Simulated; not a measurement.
# Transmission past a defect: AlAs wire along [110], 2 atoms a period, H-terminated, Cu and Cu in place of neighbours As and Al

Aim: how much does this defect scatter, and at which energies?

Method: DFT PBE, plane waves, PAW; relaxation of a wire's period, in the first sound run; inputs show where later runs differ.

Report form: the programs' logs are mostly left out.

### Step 1. Set-up

The cell holds 6 atoms: 4 H, 1 Al and 1 As. Its edges and angles: a = 10.034 Å, b = 9.364 Å, c = 4.052 Å, α = 90.0°, β = 90.0°, γ = 90.0°. Vacuum lies along a and b. The structure's axis is c.

### Step 2. Relaxation of atoms and period

Band widths follow the bond lengths, so the wire is relaxed first. The atoms and the third cell vector are free; the box across stays fixed as vacuum. A Fermi-Dirac smearing is set since the result may be a metal. The pressure printed is a third of the stress's trace over the whole box, vacuum included; only the stress along the axis is relaxed.

input.yaml

```yaml
crystal:
  lattice:
    - [10.034, 0.0, 0.0]
    - [0.0, 9.364, 0.0]
    - [0.0, 0.0, 4.0517218562]
  atoms:
    - { symbol: H, position: [0.338847917, 0.363092695, 0.0] }
    - { symbol: Al, position: [0.429184764, 0.499989282, 0.0] }
    - { symbol: As, position: [0.571949364, 0.499989282, 0.5] }
    - { symbol: H, position: [0.661135424, 0.364836601, 0.5] }
    - { symbol: H, position: [0.661135424, 0.635141962, 0.5] }
    - { symbol: H, position: [0.338847917, 0.636885868, 0.0] }
kpoints:
  mp_grid: { grid: [1, 1, 20] }
scf:
  occupations: { method: fermi_dirac, width: 0.05 }
hamiltonian:
  xc: pbe
relax:
  cell: { fix: [a, b, alpha, beta, gamma] }
  max_steps: 60
```

Launch:

```sh
$ dft run input.yaml --threads 4 --pin off --max-ram 16384MiB --backend cpu --events-out ev --progress --plain --runs-dir out
```

Run time: 14 s. Hardware: 4 threads of Arm Neoverse V1, shared host; peak memory 0.57 GiB.

Step by step:

```
step  energy less that of the first step (eV)  largest force component (eV/Å)  pressure (GPa)  volume (Å³)
   1                                   0.0000                          0.7659            0.08       380.69
   2                                  -0.1369                          0.9559           -0.13       385.42
   3                                  -0.1937                          0.0609            0.12       388.75
   4                                  -0.1968                          0.0234            0.05       391.51
   5                                  -0.1977                          0.0232            0.00       395.43
   6                                  -0.1977                          0.0268           -0.02       395.76
   7                                  -0.1978                          0.0004            0.00       395.64
  8*                                  -0.2006                          0.0007            0.00       395.64
```

Relaxation steps marked * repeat the geometry before them on a plane-wave basis chosen anew for their cell, so energy and pressure can jump there.

The run keeps the 4 symmetry operations that it works with, so distortions that break them were not tested.

```
cell as run  before  after  change
      c (Å)   4.052  4.211  +3.9 %
```

The atoms that moved most (Å, along periodic axes as changes of fractional coordinates times the final cell, across vacuum about the mean position):

```
atom      dx      dy     dz  length
  H6   0.092   0.127  0.000   0.157
  H1   0.092  -0.127  0.000   0.157
  H4  -0.005   0.125  0.000   0.125
  H5  -0.005  -0.125  0.000   0.125
 As3  -0.107   0.000  0.000   0.107
 Al2  -0.067   0.000  0.000   0.067
```

Final coordinates:

```xyz
6
Lattice="10.0340 0.0000 0.0000 0.0000 9.3640 0.0000 0.0000 0.0000 4.2108" Properties=species:S:1:pos:R:3
H     3.4922    3.2733    0.0000
Al    4.2390    4.6819    0.0000
As    5.6320    4.6819    2.1054
H     6.6289    3.5409    2.1054
H     6.6289    5.8229    2.1054
H     3.4922    6.0905    0.0000
```

Numbers from this step:

* cell length along the wire: 4.211 Å

The cell's length comes to 4.211 Å with spin left out.

### Step 3. The wire at its relaxed period

This step: DFT PBE, plane waves, PAW; channels and complex bands of a perfect wire.

At the relaxed period the Bloch states of the perfect wire are found at each energy: those that move forward count the open channels, and those that decay describe how a disturbance dies away inside the wire itself. An energy step of 0.035 eV is under the 0.039 eV that the program asks for its thermal average at 300 K.

input.yaml

```yaml
crystal:
  lattice:
    - [10.034, 0.0, 0.0]
    - [0.0, 9.364, 0.0]
    - [0.0, 0.0, 4.2107762006]
  atoms:
    - { symbol: H, position: [0.348032422, 0.349565442, 0.0] }
    - { symbol: Al, position: [0.422465885, 0.499989282, 0.0] }
    - { symbol: As, position: [0.561290216, 0.499989282, 0.5] }
    - { symbol: H, position: [0.660639932, 0.378137936, 0.5] }
    - { symbol: H, position: [0.660639932, 0.621840627, 0.5] }
    - { symbol: H, position: [0.348032422, 0.650413122, 0.0] }
kpoints:
  mp_grid: { grid: [1, 1, 19] }
scf:
  occupations: { method: fermi_dirac, width: 0.05 }
hamiltonian:
  xc: pbe
output:
  transmission:
    e_range: [-1.26, 1.26]
    de: 0.035
    kmesh: [1, 1]
    reduced_basis: true
    leads: [[0, 0]]
basis:
  ecutwfc: "350 eV"
```

Elapsed: 57 s, on 4 threads; peak memory 0.68 GiB; 3.1 min of CPU time.

Numbers from this step:

| Quantity | Value |
| --- | --- |
| channels at the energy nearest the Fermi level, one spin | 0 |
| slowest decay in the lead at the energy nearest the Fermi level | 0.2261 Å⁻¹ |
| band gap | 3.980 eV |

The open channels of the lead, one spin stays at 0 for energy from -1.26 to 1.26 eV.

The slowest values at each energy, most degenerate partners merged, listed up to 1.5 1/Å. Table of Im kz of the slowest decaying states by energy, zero at the Fermi level:

```
energy (eV)  decay 1 (Å⁻¹)  decay 2 (Å⁻¹)  decay 3 (Å⁻¹)  decay 4 (Å⁻¹)
      -1.26          0.202          0.622          0.727           1.13
      -1.16          0.208          0.623          0.728           1.12
      -1.05          0.214          0.623          0.729           1.10
      -0.94          0.219          0.623          0.730           1.09
      -0.84          0.222          0.622          0.730           1.08
      -0.77          0.224          0.621          0.729           1.07
      -0.67          0.226          0.618          0.728           1.06
      -0.56          0.228          0.616          0.727           1.04
      -0.46          0.229          0.613          0.725           1.03
      -0.35          0.229          0.609          0.723           1.02
      -0.24          0.229          0.605          0.720           1.00
      -0.14          0.228          0.601          0.717          0.987
      -0.04          0.227          0.596          0.713          0.972
       0.00          0.226          0.594          0.712          0.967
       0.04          0.226          0.592          0.711          0.963
       0.14          0.223          0.587          0.707          0.948
       0.24          0.221          0.581          0.702          0.933
       0.35          0.217          0.574          0.697          0.917
       0.46          0.213          0.567          0.692          0.901
       0.56          0.209          0.560          0.687          0.885
       0.67          0.204          0.552          0.681          0.869
       0.77          0.198          0.544          0.675          0.852
       0.84          0.194          0.538          0.671          0.841
       0.94          0.188          0.529          0.664          0.824
       1.05          0.180          0.519          0.657          0.806
       1.16          0.172          0.509          0.649          0.788
       1.26          0.162          0.498          0.642          0.770
```

By hand: a barrier of this wire, of length L, would pass T ∝ exp(−2κL) at this energy; with κ = 0.226 Å⁻¹ one decade takes ln 10 / (2κ) = 5.09 Å.

At the computed energy nearest the Fermi level there are 0 channels a spin; the gap is 3.98 eV.

### Step 4. Relaxation of the scattering region

This step: DFT PBE, plane waves, PAW; relaxation of a junction in a wire, ends held.

System of this step: AlAs wire along [110], 2 atoms a period, H-terminated, Cu and Cu in place of neighbours As and Al. The cell holds 42 atoms: 28 H, 6 Al, 6 As and 2 Cu. Its edges and angles: a = 10.034 Å, b = 9.364 Å, c = 29.475 Å, α = 90.0°, β = 90.0°, γ = 90.0°. Regions: held atoms, 24 atoms (16 H, 4 Al and 4 As); free atoms, 18 atoms (12 H, 2 Al, 2 As and 2 Cu). Vacuum lies along a and b. The structure's axis is c.

18 atoms at the defect are free to relax, while 24 stay where the perfect wire has them, so that the ends still repeat as a lead. The cutoff is set under the files' recommended one to save time.

input.yaml

```yaml
crystal:
  lattice:
    - [10.034, 0.0, 0.0]
    - [0.0, 9.364, 0.0]
    - [0.0, 0.0, 29.4754334042]
  atoms:
    - { symbol: H, position: [0.348032422, 0.349565442, 0.0] }
    - { symbol: Al, position: [0.422465885, 0.499989282, 0.0] }
    - { symbol: As, position: [0.561290216, 0.499989282, 0.071428571] }
    - { symbol: H, position: [0.660639932, 0.378137936, 0.071428571] }
    - { symbol: H, position: [0.660639932, 0.621840627, 0.071428571] }
    - { symbol: H, position: [0.348032422, 0.650413122, 0.0] }
    - { symbol: H, position: [0.348032422, 0.349565442, 0.142857143] }
    - { symbol: Al, position: [0.422465885, 0.499989282, 0.142857143] }
[... 30 atom lines left out ...]
    - { symbol: As, position: [0.561290216, 0.499989282, 0.928571429] }
    - { symbol: H, position: [0.660639932, 0.378137936, 0.928571429] }
    - { symbol: H, position: [0.660639932, 0.621840627, 0.928571429] }
    - { symbol: H, position: [0.348032422, 0.650413122, 0.857142857] }
magnetization:
  spin_polarized: true
kpoints:
  mp_grid: { grid: [1, 1, 1] }
scf:
  occupations: { method: fermi_dirac, width: 0.1 }
hamiltonian:
  xc: pbe
relax:
  constraints:
    - { sites: [0, 1, 2, 3, 4, 5, 6, 7, 8, 9, 10, 11, 30, 31, 32, 33, 34, 35, 36, 37, 38, 39, 40, 41] }
  f_tol: 0.06
  max_steps: 35
basis:
  ecutwfc: "350 eV"
```

Elapsed: 4.5 min, on 4 threads; peak memory 2.2 GiB; 18 min of CPU time.

The steps of the relaxation:

```
step  energy less that of the first step (eV)  largest force component (eV/Å)
   1                                   0.0000                          1.2288
   2                                  -0.5144                          1.0654
   3                                  -1.0532                          0.7207
   4                                  -1.5789                          0.6983
   5                                  -2.1825                          0.8207
   6                                  -2.8661                          0.9021
   7                                  -3.4708                          0.4886
   8                                  -3.7858                          0.4927
   9                                  -3.9819                          0.2178
  10                                  -4.1643                          0.1682
  11                                  -4.3350                          0.1601
  12                                  -4.5060                          0.2007
  13                                  -4.6379                          0.1441
  14                                  -4.7420                          0.1171
  15                                  -4.8240                          0.1561
  16                                  -4.8714                          0.1315
  17                                  -4.8985                          0.0994
  18                                  -4.9166                          0.1387
  19                                  -4.9309                          0.0790
  20                                  -4.9379                          0.0380
```

The run keeps the 2 symmetry operations that it works with, so distortions that break them were not tested.

The atoms that moved most (Å):

```
atom      dx      dy      dz  length
 H24   2.097  -0.301   1.197   2.433
 H19   2.097   0.301   1.197   2.433
 H23  -2.021   0.014   0.931   2.225
 H22  -2.021  -0.014   0.931   2.225
Cu20   1.723   0.000  -0.046   1.723
 H16   0.672   0.009  -0.566   0.878
 H17   0.672  -0.009  -0.566   0.878
As15   0.716   0.000  -0.217   0.748
```

The largest force component on a free atom ends at 0.038 eV/Å, under the limit of 0.06. The first Cu ends nearest to H at 1.71 Å, H at 1.71 Å, As at 2.31 Å and Cu at 2.38 Å. 2 atoms of the wire itself, hydrogen apart, moved by over 0.45 Å, up to 0.75 Å.

### Step 5. Transmission

This step: DFT PBE, plane waves, PAW; transmission of a junction in a wire.

The cell is now read as a scatterer between two semi-infinite leads, named by two sites one period apart. The scattering states in its self-consistent potential are matched to the leads' states at each energy. One point across is taken, as for a wire in vacuum.

input.yaml

```yaml
crystal:
  lattice:
    - [10.034, 0.0, 0.0]
    - [0.0, 9.364, 0.0]
    - [0.0, 0.0, 29.4754334042]
  atoms:
    - { symbol: H, position: [0.348032422, 0.3495654418, 0.0] }
    - { symbol: Al, position: [0.422465885, 0.4999892818, 0.0] }
    - { symbol: As, position: [0.561290216, 0.4999892818, 0.071428571] }
    - { symbol: H, position: [0.660639932, 0.3781379363, 0.071428571] }
    - { symbol: H, position: [0.660639932, 0.6218406273, 0.071428571] }
    - { symbol: H, position: [0.348032422, 0.6504131218, 0.0] }
    - { symbol: H, position: [0.348032422, 0.3495654418, 0.142857143] }
    - { symbol: Al, position: [0.422465885, 0.4999892818, 0.142857143] }
[... 30 atom lines left out ...]
    - { symbol: As, position: [0.561290216, 0.4999892818, 0.928571429] }
    - { symbol: H, position: [0.660639932, 0.3781379363, 0.928571429] }
    - { symbol: H, position: [0.660639932, 0.6218406273, 0.928571429] }
    - { symbol: H, position: [0.348032422, 0.6504131218, 0.857142857] }
kpoints:
  mp_grid: { grid: [1, 1, 3] }
scf:
  occupations: { method: fermi_dirac, width: 0.05 }
hamiltonian:
  xc: pbe
output:
  transmission:
    e_range: [-1.26, 1.26]
    de: 0.035
    kmesh: [1, 1]
    reduced_basis: true
    leads: [[37, 1]]
  dos: { projected: true, e_range: [-4, 3] }
  write_potential: true
  write_density: true
  volumetric_format: npy
  elf: true
basis:
  ecutwfc: "350 eV"
```

Run time: 2.1 min. Hardware: 4 threads; peak memory 3.3 GiB.

This step gave:

```yaml
transmission_at_the_energy_nearest_the_fermi_level_one_spin: 0
step_of_the_lead_s_hamiltonian: 50.7 meV
slowest_decay_in_the_lead_at_the_energy_nearest_the_fermi_level: 0.2284 Å⁻¹
```

The transmission, one spin stays at 0 for energy from -1.26 to 1.26 eV.

The open channels of the lead, one spin stays at 0 for energy from -1.26 to 1.26 eV.

(Continued in part 2 of 2.)

[Logs are printed without paths, hosts, clocks, repeated set-up lines and the standing remarks that a program may print on its own settings, such as how far it seeks lower states.]

[Hosts, paths, dates, database ids (printed as entryN), source tags and the programs' standing remarks are cut or masked in the printed files.]
